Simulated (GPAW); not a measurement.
Records of electronic-structure calculations.

Screening of a field by V2CO2 MXene monolayer. The cell holds 5 atoms: 2 O, 2 V and 1 C. Its edges and angles: a = 2.887 Å, b = 2.887 Å, c = 18.451 Å, α = 90.0°, β = 90.0°, γ = 120.0°. Vacuum lies along c. The calculation used GPAW, PAW setups; slab in vacuum (and 2 further levels or steps) in GPAW 26.7.0, with mode pw, cutoff 500 eV, PBE, k mesh (12, 12), fermi-dirac smearing, smearing width 0.05 eV, nbands 160, dipole on, probe 4.8 Å, vac 7 Å, collinear spin, starting moments 0 2 0 2 0 μB in one of its runs. The work function, upper and lower face is 6.650 and 6.642 eV. The dipole along the normal is -3.3e-4 e Å. The induced dipole per field is 0.220 e Å per V/Å and the out-of-plane polarisability per area, α/(ε0 A) is 5.53 Å. It took 9 runs, 83 min in all on 1 thread of Arm Neoverse V2, shared host (the runs of this entry). The field induces 0.220 e Å per V/Å, a polarisable thickness α/(ε0 A) of 5.53 Å beside 4.45 Å between the outermost nuclei. A perfect conductor would give the distance between its two image planes; a dielectric of thickness t gives t(1 - 1/ε). The induced dipole is linear in the field over this range. One magnetic start was tried; another order may lie lower. The layer's cell and atoms come from the relaxation; spin-orbit coupling and temperature are left out.

[Hosts, paths, dates, database ids (printed as entryN), source tags and the programs' standing remarks are cut or masked in the printed files.]
